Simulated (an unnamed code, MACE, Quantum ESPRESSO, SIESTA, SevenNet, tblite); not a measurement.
# How stiff is fluorite-type ZrO2, displaced supercell (96 atoms)? Programs compared

Aim: pressure against volume for fluorite-type ZrO2, displaced supercell (96 atoms), with plane waves as the reference.

The results are calculated values.

## Step 1: The cell

The cell holds 96 atoms (32 Zr and 64 O), with edges of 10.14, 10.14 and 10.14 Å. Recipe: fluorite-type ZrO2 (a = 5.07 Å), 2 x 2 x 2 conventional cells; every coordinate displaced by a Gaussian of 0.09 Å.

Bonds by pair of elements; cutoffs follow the first minimum of g(r), held within bounds set by covalent radii, and pairs that aren't listed don't count as bonded:

| pair A-B | cutoff (Å) | bonds | mean length (Å) | spread (Å) | shortest (Å) | B about A | A about B |
| --- | --- | --- | --- | --- | --- | --- | --- |
| O-Zr | 2.88 | 256 | 2.20 | 0.138 | 1.88 | 4 | 8 |

## Step 2: The reference input

Quantum ESPRESSO 7.5: Kohn-Sham DFT, PBE, SSSP efficiency 1.3.0 pseudopotentials, plane waves. Its input, pw.in, for the unchanged cell:

```
&control
  calculation = 'scf'
  pseudo_dir = './pseudo'
  outdir = './tmp'
  disk_io = 'none'
  tprnfor = .true.
  tstress = .true.
/
&system
  ibrav = 0
  nat = 96
  ntyp = 2
  ecutwfc = 60
  ecutrho = 480
  nosym = .true.
  occupations = 'smearing'
  smearing = 'fd'
  degauss = 0.003675
/
&electrons
  conv_thr = 4.8e-07
  electron_maxstep = 100
  mixing_beta = 0.4
  mixing_mode = 'plain'
  diagonalization = 'david'
/
ATOMIC_SPECIES
Zr 91.224 Zr.upf
O 15.999 O.upf
CELL_PARAMETERS angstrom
10.14000 0.00000 0.00000
0.00000 10.14000 0.00000
0.00000 0.00000 10.14000
ATOMIC_POSITIONS crystal
Zr 0.00059 0.01395 0.99589
O 0.11737 0.11526 0.12058
O 0.37827 0.36956 0.36698
Zr 0.02686 0.24258 0.24635
[... 90 atom lines left out ...]
O 0.88057 0.86903 0.62233
O 0.62333 0.63253 0.87765
K_POINTS gamma
```

```console
$ OMP_NUM_THREADS=1 pw.x -in pw.in > output.txt
```

The job ended after 17 min (1 MPI rank of Arm Neoverse V1, shared host; peak memory 3.5 GiB).

It converged with an r.m.s. force component of 1.6 eV/Å and a pressure of 15 GPa.

## Step 3: Levels of theory

Every level solves the same cells as single points. CPU time is summed over a level's finished runs, on a host shared with the other runs, so it is rough; the force column is the median over cells of the r.m.s. difference of force components from the reference.

| level | basis or training data | k-points | runs finished | CPU time | peak memory (GiB) | force difference (meV/Å) |
| --- | --- | --- | --- | --- | --- | --- |
| QE, PBE | plane waves, SSSP efficiency, 60/480 Ry | Γ | 3 of 3 | 50 min | 3.6 | reference |
| SIESTA DZP, PBE | DZP orbitals, shift 0.01 Ry, mesh 500 Ry | Γ | 3 of 3 | - | - | 245 |
| tblite GFN1-xTB | tight binding with its own dispersion term | Γ | 3 of 3 | - | - | 982 |
| MACE MPA-0 medium | trained on PBE(+U) plane-wave data | - | 3 of 3 | - | - | 278 |
| SevenNet 0 | trained on PBE(+U) plane-wave data | - | 3 of 3 | - | - | 258 |

The reference's own r.m.s. force component runs from 1490 to 1772 meV/Å over these cells.

## Step 4: Pressure against volume

The cell is scaled evenly with fractional positions held. The unchanged volume is 10.860 Å³ an atom. Pressures in GPa:

| level | -3 % | 0 | +3 % |
| --- | --- | --- | --- |
| QE, PBE | 24.21 | 14.97 | 7.01 |
| SIESTA DZP, PBE | 28.37 | 18.34 | 9.72 |
| tblite GFN1-xTB | 30.43 | 24.57 | 19.55 |
| MACE MPA-0 medium | 33.25 | 22.88 | 13.86 |
| SevenNet 0 | 28.85 | 19.76 | 11.77 |

Energy less that of the unchanged cell at the same level, in meV an atom:

| level | -3 % | +3 % |
| --- | --- | --- |
| QE, PBE | 40.57 | -22.97 |
| SIESTA DZP, PBE | 47.21 | -28.30 |
| tblite GFN1-xTB | 55.76 | -44.73 |
| MACE MPA-0 medium | 56.82 | -37.13 |
| SevenNet 0 | 49.22 | -31.89 |

## Step 5: Moduli

From the three volumes nearest the unchanged one: B from the slope of pressure against ln V and from the curvature of the energy, the pressure that the slope of the energy implies, and the volume change at which the printed pressure crosses zero (a dash if it doesn't within the range).

| level | B from pressures (GPa) | B from energies (GPa) | printed pressure (GPa) | pressure from energies (GPa) | zero pressure at (%) |
| --- | --- | --- | --- | --- | --- |
| QE, PBE | 286.7 | 288.5 | 14.97 | 15.62 | - |
| SIESTA DZP, PBE | 310.7 | 309.9 | 18.34 | 18.57 | - |
| tblite GFN1-xTB | 181.3 | 180.7 | 24.57 | 24.71 | - |
| MACE MPA-0 medium | 323.3 | 322.8 | 22.88 | 23.10 | - |
| SevenNet 0 | 284.6 | 284.1 | 19.76 | 19.94 | - |

As a check by hand on the reference: from -3 to +3 % the pressure falls by 17.20 GPa while ln V grows by 0.0600, a ratio of 286.6 GPa.

Gap between the highest filled and the lowest empty level on the runs' k-points, in eV:

| level | -3 % | 0 | +3 % |
| --- | --- | --- | --- |
| QE, PBE | 2.70 | 2.63 | 2.56 |
| SIESTA DZP, PBE | 2.54 | 2.47 | 2.41 |

## Step 6: Outcome

The plane-wave reference (PBE) gives a bulk modulus of 286.7 GPa from its pressures, at a volume where its pressure is 14.97 GPa, and the pressure stays positive over the whole range. Other programs at PBE: SIESTA DZP, PBE 310.7 GPa (+8 %); its pressure lies +3.36 GPa from the reference's. Learned potentials: MACE MPA-0 medium 323.3 GPa (+13 %) and SevenNet 0 284.6 GPa (-1 %); their pressures lie +4.79 to +7.90 GPa from the reference's.

Tight binding: tblite GFN1-xTB 181.3 GPa (-37 %); its pressure lies +9.60 GPa from the reference's. The moduli are read at one volume but at unlike pressures, and a cell under tension is as a rule softer than one under compression. Moduli from the energies run from 181 to 323 GPa, within 10 % of those from pressures. The reference's gap falls as the cell grows, from 2.70 eV at -3 % to 2.56 eV at +3 %.

**Limits.** Atoms are held in fractional coordinates, so these moduli are upper bounds to relaxed ones. Three points at finite strain give rough moduli, at the given volume rather than at zero pressure. Pressures at a fixed plane-wave cutoff or in a small atom-centred basis hold some basis error. The reference samples only Γ, in a cell whose shortest periodic width is 10 Å. The reference isn't exact: its cutoffs and mesh weren't converged further here. SIESTA's automatically made basis is far from complete, and its potentials were converted by us (checked for H, C, O, Si, Ge and Ca alone). The learned potentials mimic data converged in k, so the sampling error of the reference's coarse mesh counts against them here, while programs on the same mesh share it. Where levels are smeared, the DFT runs use Fermi–Dirac occupations at 580 K (0.05 eV), and energies are free energies.

[Logs are printed without paths, hosts, clocks, repeated set-up lines and the standing remarks that a program may print on its own settings, such as how far it seeks lower states.]

[Hosts, paths, dates, database ids (printed as entryN), source tags and the programs' standing remarks are cut or masked in the printed files.]
